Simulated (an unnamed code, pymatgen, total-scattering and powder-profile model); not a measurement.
## ZnCr3C from bulk to particle

Space group Pm-3m (no. 221), a = 3.8041 Å.

```csv
site,atom,x,y,z
1a,Zn,0,0,0
3c,Cr,1/2,0,1/2
1b,C,1/2,1/2,1/2
```

A made-up structure: cell and coordinates come from a PBEsol relaxation of a made-up starting structure.

The strongest bulk X-ray lines for comparison, Q = 2π/d in Å⁻¹: 2.336 (110), 2.861 (111), 3.303 (200), 3.693 (210), 4.046 (211), 4.672 (220), 5.223 (310), 5.478 (311), 5.721 (222), 6.180 (321), 6.607 (400), 7.008 (411+330), 7.200 (331), 7.387 (420).

Particles are cut from the crystal about its first atom and not relaxed, so they need not be stoichiometric, and a nominal size takes in whole layers of atoms alone. The x-ray intensity is calculated by the Debye equation, I(Q) = Σ fi fj sin(Qr)/(Qr), with B = 0.46 Å², in vacuum. Maxima above Q = 0.8 Å⁻¹ and a tenth of the highest that stand out by 2 % of it or more (shoulders and weak bumps aren't listed), 20 at most, are given as Q in Å⁻¹ (height with the highest as 100, FWHM above the lower neighbouring dip in Å⁻¹, a dash where overlap or the end of the range hides it). Those well below the first Bragg line are fringes of the particle's shape; in small particles that line itself broadens and may shift down.

A sphere (diameter 16 Å), Zn33Cr108C32, 173 atoms:

1.18 (17, 0.21), 1.61 (12, 0.25), 2.85 (100, 0.79), 4.66 (38, 0.43), 5.49 (41, 0.50), 7.28 (21, 0.45), 8.07 (11, -), 9.81 (11, -).

A sphere (diameter 20 Å), Zn81Cr240C88, 409 atoms:

0.89 (27, 0.16), 1.21 (10, 0.15), 2.85 (100, -), 3.28 (61, -), 4.66 (37, 0.32), 5.49 (38, 0.41), 7.29 (19, 0.41), 9.82 (10, -).

A cube (edge 20 Å), Zn125Cr540C216, 881 atoms:

1.05 (13, 0.15), 2.85 (100, 0.26), 3.30 (65, -), 4.67 (39, 0.25), 5.47 (36, 0.33), 7.30 (17, 0.39).

Another particle, a sphere, gives: 1.02 (12, 0.13), 2.37 (10, -), 2.85 (100, 0.28), 3.29 (60, -), 4.67 (37, 0.28), 5.48 (36, 0.35), 7.29 (17, 0.39).

(Q (Å⁻¹), I per atom): (0.50, 2078), (0.69, 182), (0.88, 28), (1.07, 92), (1.26, 51), (1.48, 35), (1.68, 39), (1.87, 55), (2.06, 57), (2.25, 77), (2.44, 95), (2.63, 227), (2.82, 999), (3.01, 489), (3.20, 488), (3.42, 366), (3.61, 57), (3.80, 53), (3.99, 52), (4.19, 53), (4.38, 59), (4.57, 284), (4.76, 296), (4.95, 61), (5.14, 61), (5.36, 261), (5.55, 336), (5.74, 158), (5.93, 61), (6.12, 40), (6.31, 35), (6.51, 63), (6.70, 64), (6.89, 41), (7.08, 100), (7.30, 181), (7.49, 102), (7.68, 37), (7.87, 42), (8.06, 95), (8.25, 55), (8.44, 61), (8.63, 79), (8.82, 31), (9.02, 27), (9.24, 38), (9.43, 41), (9.62, 51), (9.81, 98), (10.00, 59)

**Question.** How large is it?

Scherrer's relation in Q reads D ≈ 2π × 0.9/ΔQ. The narrowest strong maximum with a readable width, at 4.67 Å⁻¹ with ΔQ = 0.28 Å⁻¹, gives 20 Å. That is rough: merged lines widen a maximum, a width read above overlapping tails runs narrow, and for a sphere the mean column length is 3/4 of the diameter; in other shapes each line measures the size along its own normal. The particle was a sphere (diameter 24 Å), Zn123Cr408C136, 667 atoms.

Small-angle scattering of one of these particles (intensity per atom):

```csv
Q (Å⁻¹),I
0.020,1.84e+05
0.024,1.84e+05
0.029,1.82e+05
0.036,1.81e+05
0.043,1.79e+05
0.053,1.75e+05
0.064,1.7e+05
0.078,1.64e+05
0.094,1.54e+05
0.115,1.4e+05
0.139,1.22e+05
0.169,9.96e+04
0.205,7.24e+04
0.249,4.38e+04
0.303,1.89e+04
0.367,3.78e+03
0.446,13.8
0.542,1.28e+03
0.658,584
0.798,66.7
0.969,138
1.177,82.8
1.429,30.5
```

Q: What do the Guinier range and the first minimum give?

ln I against Q² below Q Rg ≈ 1.1 gives Rg = 8.0 Å (from the coordinates, 7.9 Å). A uniform sphere has Rg = √(3/5) R, so R ≈ 10.3 Å, and its first minimum at QR = 4.49; the minimum of the full curve, at 0.445 Å⁻¹, gives R ≈ 10.1 Å. It is the sphere (diameter 20 Å).

Measured cost of this study's runs, whether or not they are used above (ZnCr3C), all on 4 threads of Arm Neoverse V1, shared host:

| program | run | level | atoms | k-mesh | cutoff | wall time |
| --- | --- | --- | --- | --- | --- | --- |
| pymatgen | X-ray powder pattern | – | – | – | – | 1.5 s |
| unnamed code | cell relaxation | PBEsol, spin-polarised | 5 | 7×7×7 | 420 eV | 18 s |

[Logs are printed without paths, hosts, clocks, repeated set-up lines and the standing remarks that a program may print on its own settings, such as how far it seeks lower states.]

[A formula made up here can match a known compound.]
